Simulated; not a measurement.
## Elastic response of random rutile alloy of IrO2 and SiO2 (96 atoms)

Aim: relax random rutile alloy of IrO2 and SiO2 (96 atoms), then change its volume and shape to read moduli from the stress.

Method: Kohn-Sham DFT, revPBE, PAW (set soft_2), plane waves.

## Step 1: The starting structure

The cell holds 96 atoms: 20 Si, 64 O and 12 Ir. Its edges and angles: a = 8.597 Å, b = 8.597 Å, c = 11.394 Å, α = 90.0°, β = 90.0°, γ = 90.0°. It derives from IrO2 (rutile) and SiO2, repeated 2×2×4. Rutile IrO2, 2 x 2 x 4 conventional cells, 20 of 32 Ir sites given to Si at random (x = 0.625), lattice by Vegard's rule (cell 4.299, 4.299, 2.848, 90, 90, 90); every coordinate displaced by a Gaussian of 0.07 Å.

What the set-up can't give: The main run has no spin polarisation, so moments on Ir can't form in it, and no Hubbard term. Spin–orbit coupling is left out, which matters for the levels of the heavy elements.

## Step 2: Single point at the start

The forces at the start show how far the geometry lies from a minimum of this functional.

The input, input.yaml:

```yaml
crystal:
  lattice:
    - [8.5972, 0.0, 0.0]
    - [0.0, 8.5972, 0.0]
    - [0.0, 0.0, 11.3936]
  atoms:
    - { symbol: Si, position: [0.01719, 0.01725, 0.00296] }
    - { symbol: Si, position: [0.24926, 0.24691, 0.12539] }
    - { symbol: O, position: [0.14603, 0.14441, 0.98833] }
    - { symbol: O, position: [0.33607, 0.35739, 0.00614] }
    - { symbol: O, position: [0.10532, 0.40743, 0.1324] }
    - { symbol: O, position: [0.40604, 0.09796, 0.12981] }
    - { symbol: Ir, position: [0.00011, 0.00461, 0.25328] }
    - { symbol: Ir, position: [0.25423, 0.24253, 0.36568] }
    - { symbol: O, position: [0.15073, 0.15141, 0.25651] }
    - { symbol: O, position: [0.33448, 0.3353, 0.24574] }
    - { symbol: O, position: [0.08282, 0.39352, 0.36992] }
    - { symbol: O, position: [0.40767, 0.08785, 0.38141] }
    - { symbol: Ir, position: [0.98752, 0.9949, 0.50409] }
    - { symbol: Ir, position: [0.25513, 0.23625, 0.6303] }
    - { symbol: O, position: [0.14019, 0.13953, 0.5115] }
    - { symbol: O, position: [0.34552, 0.36356, 0.51181] }
    - { symbol: O, position: [0.08651, 0.41414, 0.62249] }
    - { symbol: O, position: [0.40044, 0.09557, 0.6185] }
    - { symbol: Si, position: [0.01131, 0.00894, 0.75088] }
    - { symbol: Si, position: [0.25787, 0.23022, 0.87309] }
    - { symbol: O, position: [0.15096, 0.15141, 0.74899] }
    - { symbol: O, position: [0.3373, 0.34666, 0.75523] }
    - { symbol: O, position: [0.10348, 0.38788, 0.86619] }
    - { symbol: O, position: [0.40675, 0.08402, 0.88198] }
    - { symbol: Si, position: [0.99542, 0.49066, 0.00097] }
    - { symbol: Si, position: [0.26301, 0.73461, 0.11716] }
    - { symbol: O, position: [0.15821, 0.66155, 0.00362] }
    - { symbol: O, position: [0.35145, 0.84604, 0.00416] }
    - { symbol: O, position: [0.08505, 0.91317, 0.11845] }
    - { symbol: O, position: [0.41054, 0.60271, 0.12136] }
    - { symbol: Si, position: [0.01098, 0.50009, 0.25272] }
    - { symbol: Si, position: [0.24992, 0.74933, 0.38664] }
    - { symbol: O, position: [0.14186, 0.6486, 0.24762] }
    - { symbol: O, position: [0.35193, 0.84696, 0.25211] }
    - { symbol: O, position: [0.09957, 0.89672, 0.36868] }
    - { symbol: O, position: [0.39445, 0.58495, 0.37744] }
    - { symbol: Si, position: [0.98904, 0.49226, 0.49806] }
    - { symbol: Ir, position: [0.25582, 0.75287, 0.62335] }
    - { symbol: O, position: [0.15289, 0.6361, 0.50446] }
    - { symbol: O, position: [0.35015, 0.85813, 0.48655] }
    - { symbol: O, position: [0.1071, 0.90706, 0.62829] }
    - { symbol: O, position: [0.41943, 0.59436, 0.62971] }
    - { symbol: Ir, position: [0.0088, 0.50807, 0.74878] }
    - { symbol: Si, position: [0.24834, 0.75506, 0.86734] }
    - { symbol: O, position: [0.14822, 0.65873, 0.74269] }
    - { symbol: O, position: [0.33529, 0.84733, 0.75465] }
    - { symbol: O, position: [0.09865, 0.89111, 0.85967] }
    - { symbol: O, position: [0.4103, 0.59757, 0.88713] }
    - { symbol: Si, position: [0.49781, 0.99853, 0.99926] }
    - { symbol: Ir, position: [0.75191, 0.25732, 0.1308] }
    - { symbol: O, position: [0.65414, 0.14257, 0.00168] }
    - { symbol: O, position: [0.84439, 0.3504, 0.99016] }
    - { symbol: O, position: [0.5888, 0.40509, 0.12075] }
    - { symbol: O, position: [0.9042, 0.09196, 0.12548] }
    - { symbol: Si, position: [0.5066, 0.99522, 0.24559] }
    - { symbol: Ir, position: [0.75209, 0.25821, 0.37348] }
    - { symbol: O, position: [0.66671, 0.14287, 0.24732] }
    - { symbol: O, position: [0.84888, 0.33155, 0.24776] }
    - { symbol: O, position: [0.58894, 0.39926, 0.37736] }
    - { symbol: O, position: [0.90046, 0.09089, 0.38356] }
    - { symbol: Ir, position: [0.49743, 0.02012, 0.49436] }
    - { symbol: Ir, position: [0.75059, 0.25326, 0.63492] }
    - { symbol: O, position: [0.64207, 0.14979, 0.49529] }
    - { symbol: O, position: [0.85266, 0.36003, 0.49864] }
    - { symbol: O, position: [0.61201, 0.41186, 0.63062] }
    - { symbol: O, position: [0.88924, 0.09398, 0.62175] }
    - { symbol: Si, position: [0.5079, 0.98666, 0.75128] }
    - { symbol: Si, position: [0.73997, 0.25411, 0.86813] }
    - { symbol: O, position: [0.65672, 0.14588, 0.74393] }
    - { symbol: O, position: [0.84885, 0.34762, 0.74864] }
    - { symbol: O, position: [0.60991, 0.40311, 0.87717] }
    - { symbol: O, position: [0.90695, 0.08853, 0.86829] }
    - { symbol: Ir, position: [0.4942, 0.50618, 0.00597] }
    - { symbol: Si, position: [0.7578, 0.75814, 0.12761] }
    - { symbol: O, position: [0.66243, 0.66244, 0.99994] }
    - { symbol: O, position: [0.85495, 0.85153, 0.9966] }
    - { symbol: O, position: [0.59014, 0.90586, 0.12356] }
    - { symbol: O, position: [0.90075, 0.5907, 0.12685] }
    [... 12 atom lines left out ...]
    - { symbol: Si, position: [0.48873, 0.50268, 0.74693] }
    - { symbol: Si, position: [0.74805, 0.75303, 0.87719] }
    - { symbol: O, position: [0.64937, 0.64495, 0.76037] }
    - { symbol: O, position: [0.84331, 0.84626, 0.74705] }
    - { symbol: O, position: [0.61069, 0.91303, 0.88595] }
    - { symbol: O, position: [0.91502, 0.59934, 0.8818] }
kpoints:
  mp_grid: { grid: [2, 2, 1] }
hamiltonian:
  xc: revpbe
scf:
  occupations: { method: fermi_dirac, width: 0.05 }
output:
  forces: true
```

Command:

```
$ dft run input.yaml --threads 4 --pin off --max-ram 15872MiB --backend cpu --events-out ev --progress --plain --runs-dir out
```

Numbers of over 12 decimals in the logs are rounded to 6 here.

The program printed:

```text
Engine: dft, aarch64-unknown-linux-gnu
Pseudopotentials: kind: paw
Pseudopotential: Si, paw, valence charge 4, recommended cutoff 420 eV (normal), Si.paw
Pseudopotential: O, paw, valence charge 6, recommended cutoff 420 eV (normal), O.paw
Pseudopotential: Ir, paw, valence charge 17, recommended cutoff 420 eV (normal), Ir.paw
[... 5 lines on functional and potentials left out ...]
Crystal: 96 atoms, lattice volume = 842.122 Å³
Basis set: ecut = 420 eV, 16479 PW (Γ), exchange–correlation on 120×120×160 points (8 copies of the dense FFT grid, shifted against one another)
Bands: 430, of which v1, the nominal top of the filled ones, is band 334 counted from 1 (333 counted from 0)
Symmetry: 1 space group operations
Space group: P1 (ITA 1), of the structure as read, at distance tolerance 9.4e-5 Å
k-points: 4
[... 10 lines on functional and potentials left out ...]
Initial density: superposition of atomic densities (neutral atoms: chi_scale 0, normalization atom), corrected by the library's trained network
Initial wavefunctions: pseudopotential atomic-orbital guess
Functional: x = revpbe(κ = 1.245, μ = 0.219515), c = pbe(β = 0.066725)
SCF iter   1: F=—  HF=-192470.224268 eV  |F-HF|=—  |Δ(HF+E_count)|=         —  Δρ=1.74e-2  dr2=5.88e0  ethr=1.77e-3  ⟨swp⟩=6.0  Hψ=7145  notcnv=0  defer=91
preconditioner: auto → Kerker (q_TF=auto, 2.625 Å⁻¹)  [metal: Δε(μ)=0.020 eV  Ē_g=15.498 eV  σ=0.050 eV  W_gap=0.10  n_scr=244 (ndim 8)  ℏωp=30.6 eV  f_vac=0.000  D(μ)=17.36/eV (n_scr^D=98)]
SCF iter   2: F=—  HF=-192469.888082 eV  |F-HF|=—  |Δ(HF+E_count)|=   3.36e-1  Δρ=7.16e-3  dr2=1.53e0  ethr=8.81e-4  ⟨swp⟩=1.2  Hψ=1981  notcnv=0  defer=188
SCF iter   3: F=—  HF=-192469.784652 eV  |F-HF|=—  |Δ(HF+E_count)|=   1.03e-1  Δρ=2.85e-3  dr2=1.87e-1  ethr=2.30e-4  ⟨swp⟩=2.0  Hψ=1419  notcnv=0  defer=334
SCF iter   4: F=—  HF=-192469.763376 eV  |F-HF|=—  |Δ(HF+E_count)|=   2.13e-2  Δρ=1.50e-3  dr2=9.91e-2  ethr=2.79e-5  ⟨swp⟩=1.8  Hψ=1394  notcnv=0  defer=334
SCF iter   5: F=—  HF=-192469.755874 eV  |F-HF|=—  |Δ(HF+E_count)|=   7.50e-3  Δρ=5.55e-4  dr2=1.99e-2  ethr=1.48e-5  ⟨swp⟩=1.0  Hψ=1386  notcnv=0  defer=334
SCF iter   6: F=—  HF=-192469.753454 eV  |F-HF|=—  |Δ(HF+E_count)|=   2.42e-3  Δρ=3.19e-4  dr2=5.00e-3  ethr=2.97e-6  ⟨swp⟩=2.2  Hψ=2219  notcnv=0  defer=334
SCF iter   7: F=—  HF=-192469.752721 eV  |F-HF|=—  |Δ(HF+E_count)|=   7.33e-4  Δρ=2.07e-4  dr2=1.51e-3  ethr=7.48e-7  ⟨swp⟩=2.2  Hψ=2000  notcnv=0  defer=334
SCF iter   8: F=—  HF=-192469.752497 eV  |F-HF|=—  |Δ(HF+E_count)|=   2.24e-4  Δρ=9.32e-5  dr2=3.46e-4  ethr=2.26e-7  ⟨swp⟩=2.8  Hψ=2281  notcnv=0  defer=334
SCF iter   9: F=—  HF=-192469.752453 eV  |F-HF|=—  |Δ(HF+E_count)|=   4.37e-5  Δρ=4.55e-5  dr2=8.09e-5  ethr=5.18e-8  ⟨swp⟩=2.5  Hψ=2116  notcnv=0  defer=334
SCF iter  10: F=—  HF=-192469.751532 eV  |F-HF|=—  |Δ(HF+E_count)|=   9.21e-4  Δρ=2.40e-5  dr2=1.79e-5  ethr=1.21e-8  ⟨swp⟩=2.0  Hψ=2611  notcnv=0  defer=334
SCF iter  11: F=—  HF=-192469.751530 eV  |F-HF|=—  |Δ(HF+E_count)|=   2.52e-6  Δρ=1.30e-5  dr2=5.62e-6  ethr=2.68e-9  ⟨swp⟩=2.5  Hψ=2337  notcnv=0  defer=334
SCF iter  12: F=—  HF=-192469.751529 eV  |F-HF|=—  |Δ(HF+E_count)|=   6.20e-7  Δρ=6.69e-6  dr2=1.33e-6  ethr=8.42e-10  ⟨swp⟩=3.0  Hψ=2397  notcnv=0  defer=334
SCF iter  13: F=—  HF=-192469.751529 eV  |F-HF|=—  |Δ(HF+E_count)|=   9.75e-8  Δρ=3.47e-6  dr2=3.76e-7  ethr=2.00e-10  ⟨swp⟩=2.0  Hψ=2713  notcnv=0  defer=334
SCF iter  14: F=—  HF=-192469.751529 eV  |F-HF|=—  |Δ(HF+E_count)|=   3.71e-8  Δρ=1.83e-6  dr2=1.29e-7  ethr=5.64e-11  ⟨swp⟩=2.5  Hψ=2734  notcnv=0  defer=334
SCF iter  15: F=-192469.751529 eV  HF=-192469.751529 eV  |F-HF|=3.11e-8  |Δ(HF+E_count)|=   1.36e-8  Δρ=1.06e-6  dr2=3.57e-8  ethr=1.50e-11  ⟨swp⟩=3.0  Hψ=3962  notcnv=0
SCF 1 converged in 15 iterations: F = -192469.751529 eV  dr2 = 3.57e-8
  greatest PAW one-centre occupation: 1.001 electrons in one spin orbital (limit 2), on the Ir atom at site 60 (counted from 0), in its partial waves of l = 1
SCF converged after 15 iterations
Free energy (F): -192469.751529 eV
Harris-Foulkes:  -192469.751529 eV  (|F-HF|=3.11e-8)
Internal energy: -192469.539361 eV  (E = F + TS)
E sigma→0 (E₀):  -192469.645445 eV
Entropy (-TS):   -0.212168 eV (-2.210 meV/atom)
Fermi energy:    13.834613 eV
--- Per-component energies (eV) ---
  E_band       = -2004.525045
  E_kinetic    = 19947.077988
  E_local      = -50467.931501  (includes V_loc(G=0)·N_el)
  E_nonlocal   = 4375.510597
  E_hartree    = 19975.379550
  E_xc         = -9122.033705
  E_vxc        = -10662.068511  (∫ρ·V_xc dr)
  E_paw        = -131330.555460  (= ΣΔE_a)
  E_vpaw       = -5148.041911  (= ΣTr[D̂ρ^β])
  E_aug_tail   = 0.161065  (compensation charges beyond the density's cutoff)
  E_ewald      = -45845.499943
  E_core_change = -1.647953  (= ΣΔE_core)
  E_smearing   = -0.212168  (= −TS)
  E_closure    = -0.000000  (closes the sum)
  Σ components = -192469.751529   (vs F -192469.751529, Δ=0.00e0)
--- Forces (eV/Å), atoms counted from 1 ---
  atom   1  Si    -5.94830988    -5.18331362    -1.63159455
  atom   2  Si     0.37546882     0.78270138    -1.27466613
  atom   3  O      4.43885764     3.86366873     1.02293371
  atom   4  O     -3.35375628    -5.14864994    -0.51854893
  atom   5  O     -1.06009450    -1.36385401    -1.71217696
  atom   6  O     -1.10649103     0.60743968    -1.00123192
  atom   7  Ir    -1.50600985    -2.24986830    -1.77514888
  atom   8  Ir    -1.71830410     0.83961337    16.47837758
  atom   9  O     -1.07603341    -1.01821933    -8.82438125
  atom  10  O      3.47547869     3.43594493    -6.92555066
  atom  11  O     -0.16525950     1.35139535     0.21466835
  atom  12  O     -6.72283720     6.28784590   -15.28599169
  atom  13  Ir     3.80394244    -4.13499477     0.42213285
  atom  14  Ir    -3.78937796     7.37323099    -5.05726926
[...]
atom  95  O     -1.40079029    -0.96906955    -2.59907970
  atom  96  O     -1.66234091     1.55216970     2.92474460
  max |Σ_I F_I| component: 7.02e-5 eV/Å
```

Elapsed: 59 s, on 4 threads of Arm Neoverse V1, shared host; peak memory 6 GiB; 3.7 min of CPU time.

Reading the cycles: dr2 is the Hartree energy of the density residual (eV), the measure of convergence; HF is the Harris–Foulkes estimate of the energy, which meets the free energy F at convergence.

The r.m.s. force at the start is 3.7 eV/Å.

## Step 3: Cell and atoms relaxed

Cell and atoms are freed together, to release stress as well as forces.

The input, input.yaml:

```yaml
crystal:
  lattice:
    - [8.5972, 0.0, 0.0]
    - [0.0, 8.5972, 0.0]
    - [0.0, 0.0, 11.3936]
  atoms:
    [... the 96 atom lines of step 2 ...]
kpoints:
  mp_grid: { grid: [2, 2, 1] }
hamiltonian:
  xc: revpbe
scf:
  occupations: { method: fermi_dirac, width: 0.05 }
output:
  forces: true
relax:
  f_tol: 0.05
  max_steps: 150
  cell: {}
```

The program printed:

```text
[...]
Crystal: 96 atoms, lattice volume = 842.122 Å³
Basis set: ecut = 420 eV, 16479 PW (Γ), exchange–correlation on 120×120×160 points (8 copies of the dense FFT grid, shifted against one another)
Bands: 430, of which v1, the nominal top of the filled ones, is band 334 counted from 1 (333 counted from 0)
Symmetry: 1 space group operations
[...]
k-points: 4
[...]
SCF iter   1: F=—  HF=-192470.224268 eV  |F-HF|=—  |Δ(HF+E_count)|=         —  Δρ=1.74e-2  dr2=5.88e0  ethr=1.77e-3  ⟨swp⟩=6.0  Hψ=7145  notcnv=0  defer=91
[...]
SCF iter  14: F=—  HF=-192469.751529 eV  |F-HF|=—  |Δ(HF+E_count)|=   3.71e-8  Δρ=1.83e-6  dr2=1.29e-7  ethr=5.64e-11  ⟨swp⟩=2.5  Hψ=2736  notcnv=0  defer=334
SCF iter  15: F=-192469.751529 eV  HF=-192469.751529 eV  |F-HF|=3.12e-8  |Δ(HF+E_count)|=   1.36e-8  Δρ=1.06e-6  dr2=3.58e-8  ethr=1.50e-11  ⟨swp⟩=3.0  Hψ=3962  notcnv=0
SCF 1 converged in 15 iterations: F = -192469.751529 eV  dr2 = 3.58e-8
[...]
relax step   1: F+E_penalty+E_count = -192469.75152902 eV  Δ(F+E_penalty+E_count) = +0.000e0 eV  max|allowed force component| = 1.648e1 eV/Å  Δτ_max = 0.0000 Å  P = +37.469 GPa  Ω = 842.122 Å³  (15 SCF iters, dr2 threshold 1.00e-7 eV, accepted)
[... from here on, the SCF cycles and remarks between the steps are left out ...]
relax step   2: F+E_penalty+E_count = -192500.54561290 eV  Δ(F+E_penalty+E_count) = -3.079e1 eV  max|allowed force component| = 4.164e0 eV/Å  Δτ_max = 0.1960 Å  P = +3.323 GPa  Ω = 893.554 Å³  energy of the carried Pulay correction = -2.570e-1 eV  (12 SCF iters, dr2 threshold 9.60e-6 eV, accepted)
relax step   3: F+E_penalty+E_count = -192507.56523491 eV  Δ(F+E_penalty+E_count) = -7.020e0 eV  max|allowed force component| = 9.402e-1 eV/Å  Δτ_max = 0.1973 Å  P = +1.546 GPa  Ω = 883.621 Å³  energy of the carried Pulay correction = -2.085e-1 eV  (11 SCF iters, dr2 threshold 9.60e-6 eV, accepted)
relax step   4: F+E_penalty+E_count = -192507.69845278 eV  Δ(F+E_penalty+E_count) = -1.332e-1 eV  max|allowed force component| = 7.019e-1 eV/Å  Δτ_max = 0.0691 Å  P = +0.209 GPa  Ω = 889.652 Å³  energy of the carried Pulay correction = -2.380e-1 eV  (10 SCF iters, dr2 threshold 9.60e-6 eV, accepted)
relax step   5: F+E_penalty+E_count = -192507.79400711 eV  Δ(F+E_penalty+E_count) = -9.555e-2 eV  max|allowed force component| = 9.518e-2 eV/Å  Δτ_max = 0.0270 Å  P = -0.034 GPa  Ω = 890.010 Å³  energy of the carried Pulay correction = -2.398e-1 eV  (9 SCF iters, dr2 threshold 9.60e-6 eV, accepted)
relax step   6: F+E_penalty+E_count = -192507.79931752 eV  Δ(F+E_penalty+E_count) = -5.310e-3 eV  max|allowed force component| = 3.757e-2 eV/Å  Δτ_max = 0.0121 Å  P = +0.016 GPa  Ω = 889.696 Å³  energy of the carried Pulay correction = -2.382e-1 eV  (9 SCF iters, dr2 threshold 5.66e-7 eV, accepted)
relax step   7: F+E_penalty+E_count = -192507.79965633 eV  Δ(F+E_penalty+E_count) = -3.388e-4 eV  max|allowed force component| = 1.081e-2 eV/Å  Δτ_max = 0.0044 Å  P = -0.002 GPa  Ω = 889.774 Å³  energy of the carried Pulay correction = -2.386e-1 eV  (10 SCF iters, dr2 threshold 6.59e-9 eV, accepted)
relax step   8: F+E_penalty+E_count = -192508.14314513 eV  Δ(F+E_penalty+E_count) = -3.435e-1 eV  max|allowed force component| = 1.049e-2 eV/Å  Δτ_max = 0.0000 Å  P = +0.676 GPa  Ω = 889.774 Å³  stress off target by 7.86e-1 GPa  SCF on the basis re-selected at this cell (its energy is not comparable with the rows above)  (8 SCF iters)
relax step   9: F+E_penalty+E_count = -192508.13652042 eV  Δ(F+E_penalty+E_count) = +6.625e-3 eV  max|allowed force component| = 1.952e-2 eV/Å  Δτ_max = 0.0022 Å  P = +0.043 GPa  Ω = 892.149 Å³  energy of the carried Pulay correction = -1.212e-2 eV  (7 SCF iters, dr2 threshold 1.55e-6 eV, accepted)
relax step  10: F+E_penalty+E_count = -192508.13628416 eV  Δ(F+E_penalty+E_count) = +2.363e-4 eV  max|allowed force component| = 5.633e-3 eV/Å  Δτ_max = 0.0015 Å  P = +0.011 GPa  Ω = 892.238 Å³  energy of the carried Pulay correction = -1.260e-2 eV  (8 SCF iters, dr2 threshold 1.05e-8 eV, accepted)
relax step  11: F+E_penalty+E_count = -192508.14811718 eV  Δ(F+E_penalty+E_count) = -1.183e-2 eV  max|allowed force component| = 5.666e-3 eV/Å  Δτ_max = 0.0000 Å  P = +0.020 GPa  Ω = 892.238 Å³  stress off target by 3.05e-2 GPa  SCF on the basis re-selected at this cell (its energy is not comparable with the rows above)  (9 SCF iters)
[...]
SCF converged after 9 iterations
Free energy (F): -192508.148117 eV
[...]
Internal energy: -192507.927725 eV  (E = F + TS)
E sigma→0 (E₀):  -192508.037921 eV
Entropy (-TS):   -0.220392 eV (-2.296 meV/atom)
Fermi energy:    12.028198 eV
[...]
Σ components = -192508.148117   (vs F -192508.148117, Δ=0.00e0)
--- Forces (eV/Å), atoms counted from 1 ---
  atom   1  Si    -0.00177453     0.00003240    -0.00075014
  atom   2  Si     0.00240877     0.00023089     0.00326094
  atom   3  O     -0.00050787     0.00039660     0.00034301
  atom   4  O     -0.00170791    -0.00176660    -0.00297173
[...]
atom  96  O      0.00045747    -0.00102356     0.00167795
  max |Σ_I F_I| component: 5.93e-7 eV/Å
--- Stress (GPa, compression-positive) ---
        0.018362       0.004044      -0.001118
        0.004044       0.029174      -0.000013
       -0.001118      -0.000014       0.013484
  P = ⅓ Tr σ = 0.0203 GPa (0.203 kbar)
--- Relaxed structure (9 steps of the walk, 9 accepted, 2 SCFs on fresh bases) ---
  F+E_penalty+E_count = -192508.14811718 eV   max|allowed force component| = 5.666e-3 eV/Å   (the final SCF, on the basis selected at the relaxed cell)
  cell:  # Å, volume = 892.2380 Å³
    - [8.768063, 0.016844, -0.000361565]
    - [0.016844, 8.800978, 0.00578429]
    - [-0.000479171, 0.00766573, 11.562397]
  atoms:
    - { symbol: Si, position: [0.00132437, -0.00894402, -0.00687725] }
    - { symbol: Si, position: [0.248628, 0.245449, 0.113824] }
    - { symbol: O, position: [0.154842, 0.150041, 0.999459] }
    - { symbol: O, position: [0.342173, 0.333648, -0.00155056] }
[...]
- { symbol: O, position: [0.904745, 0.604832, 0.892251] }
```

Wall time 8.3 min (4 threads); peak memory 6.4 GiB.

The relaxation converged after 9 steps, with a largest force component of 0.0057 eV/Å.

(Continued in part 2 of 3.)

[Logs are printed without paths, hosts, clocks, repeated set-up lines and the standing remarks that a program may print on its own settings, such as how far it seeks lower states.]

[Hosts, paths, dates, database ids (printed as entryN), source tags and the programs' standing remarks are cut or masked in the printed files.]
